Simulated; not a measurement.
The crystal is ZrSe2 (1T monolayer).

The cell holds 3 atoms: 1 Zr and 2 Se. Its edges and angles: a = 3.764 Å, b = 3.764 Å, c = 29.600 Å, α = 90.0°, β = 90.0°, γ = 120.0°. Vacuum lies along c.

```xyz
3
Lattice="3.7637 0.0000 0.0000 -1.8818 3.2594 0.0000 0.0000 0.0000 29.6000" Properties=species:S:1:pos:R:3
Zr    0.0000    0.0000   14.8000
Se    0.0000    2.1729   16.3881
Se    1.8818    1.0865   13.2119
```

The structure was relaxed with PBE-D3(BJ). The runs that relaxed it are not among those shown.

Gaps computed with an electronic-structure code without a self-energy: PBE 0.40 eV, PBE+SOC 0.24 eV and HSE06 1.06 eV.

**Question.** What gap should G0W0 on PBE give (6×6×1 mesh, 535 empty bands, screening to 75 eV, PAW set soft_1 files)?

About 1.20 eV: on its mesh the run moves the gap from 0.40 eV by +0.80 eV. Among the scalar-relativistic levels given, HSE06 is nearest (−0.14 eV). Spin-orbit coupling is not in that value; its −0.16 eV at the PBE level would bring it to about 1.05 eV. Bands and cutoff are finite, so the gap is not at the basis limit. The miss can reach some tenths of an eV and take either sign; the mesh is an error of its own. The mesh in the plane is coarse for a sheet; gap and any exciton binding can still move on denser ones. The many-body steps are scalar-relativistic: spin-orbit coupling is not in them.

Measured cost of this study's runs, whether or not they are used above (ZrSe2, 3 atoms, k-mesh 6×6×1, cutoff 420 eV), all on 8 threads of Arm Neoverse V1, shared host:

| run | level | empty bands | screening cutoff | frequencies | wall time |
| --- | --- | --- | --- | --- | --- |
| SCF and bands | PBE | – | – | – | 1.8 s |
| G0W0 | PBE | 535 | 75 eV | contour deformation | 2.3 min |
| SCF and bands | HSE06 | – | – | – | 40 s |
| SCF and bands | PBE, spin-orbit | – | – | – | 7.9 s |

[Paths, hosts, dates, memory and timing lines, banners, echoed tables and standing remarks are left out of the program output.]

[Logs are printed without paths, hosts, clocks, repeated set-up lines and the standing remarks that a program may print on its own settings, such as how far it seeks lower states.]

[Runs of the session that timed out or met a known fault of the program may be left out.]

[Cells called generated may have been cut or substituted from an entry of the Crystallography Open Database or the Materials Project.]

[Hosts, paths, dates, database ids (printed as entryN), source tags and the programs' standing remarks are cut or masked in the printed files.]
